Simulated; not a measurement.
# Calculated records

**5-layer F-CC-F chair (AA) in a perpendicular field**

The cell holds 20 atoms: 10 F and 10 C. Cell: a = 2.598 Å, b = 2.598 Å, c = 44.959 Å, α = 90.0°, β = 90.0°, γ = 120.0°. Regions: layer 1: F-CC-F chair, 4 atoms (2 F and 2 C); layer 2: F-CC-F chair, 4 atoms (2 F and 2 C); layer 3: F-CC-F chair, 4 atoms (2 F and 2 C); layer 4: F-CC-F chair, 4 atoms (2 F and 2 C); layer 5: F-CC-F chair, 4 atoms (2 F and 2 C). Vacuum lies along c.

```yaml
method: plane-wave DFT, PBE-D3(BJ), built-in PAW (and 1 further level or step)
program: unnamed code
settings_of_one_run: cutoff 420 eV, 24×24×1 k-mesh, Fermi-Dirac occupations, smearing width 0.02585 eV, 5 layers, stack 5-layer F-CC-F chair (AA)
cost: 9 runs, 8.6 min in all on 8 threads of Arm Neoverse V2, shared host (the runs of this entry)
notes: The program’s warnings: xc potential rough in thin density. Semilocal functionals give gaps that are too small, and excitons are not included.
gap_without_field: 3.01 eV
ionisation_energy_upper_face: 7.69 eV
electron_affinity_upper_face: 4.68 eV
equivalent_conductor_thickness_atoms_held: 17.2 Å
```

The induced dipole equals that of a perfect conductor 17.20 Å thick, while the outer atoms lie 26.96 Å apart; an out-of-plane ε follows only once a thickness t is chosen, by 1 − 1/ε = 17.20 Å / t. The gap goes from 3.01 eV to 0.23 eV at 0.3 V/Å. In a field the lowest empty level of a wide-gap layer can be a state in the vacuum, whose place depends on the cell.

**Bi2Te3 quintuple layer bilayer (AA) in a perpendicular field**

The cell holds 10 atoms: 6 Te and 4 Bi. Its edges and angles: a = 4.353 Å, b = 4.353 Å, c = 36.107 Å, α = 90.0°, β = 90.0°, γ = 120.0°. Regions: layer 1: Bi2Te3 quintuple layer, 5 atoms (3 Te and 2 Bi); layer 2: Bi2Te3 quintuple layer, 5 atoms (3 Te and 2 Bi). Vacuum lies along c.

```yaml
method: plane-wave DFT, PBE-D3(BJ), built-in PAW (and 3 further levels or steps)
program: unnamed code
settings_of_one_run: cutoff 420 eV, 12×12×1 k-mesh, smearing width 0.05 eV, 2 layers, stack Bi2Te3 quintuple layer bilayer (AA)
cost: 11 runs, 26 min in all on 8 threads of Arm Neoverse V2, shared host (the runs of this entry)
notes: The program’s warnings: xc potential rough in thin density. Semilocal functionals give gaps that are too small, and excitons are not included. The field series itself is without spin-orbit coupling.
gap_without_field: 0.706 eV
ionisation_energy_upper_face: 5.05 eV
electron_affinity_upper_face: 4.34 eV
equivalent_conductor_thickness_atoms_held: 20.0 Å
largest_split_over_2k_that_stays_linear_in_k_at_minus_0p2_v_a: 1.18 eV Å
```

The induced dipole equals that of a perfect conductor 19.97 Å thick, while the outer atoms lie 18.11 Å apart; an out-of-plane ε follows only once a thickness t is chosen, by 1 − 1/ε = 19.97 Å / t. The gap goes from 0.71 eV to 0.68 eV at 0.3 V/Å.

[Logs are printed without paths, hosts, clocks, repeated set-up lines and the standing remarks that a program may print on its own settings, such as how far it seeks lower states.]

[Hosts, paths, dates, database ids (printed as entryN), source tags and the programs' standing remarks are cut or masked in the printed files.]

[Maps of the electrostatic potential energy from the program leave out the sawtooth potential of an applied field or a dipole correction, so their vacuum need not be flat; planar profiles and work functions include it.]
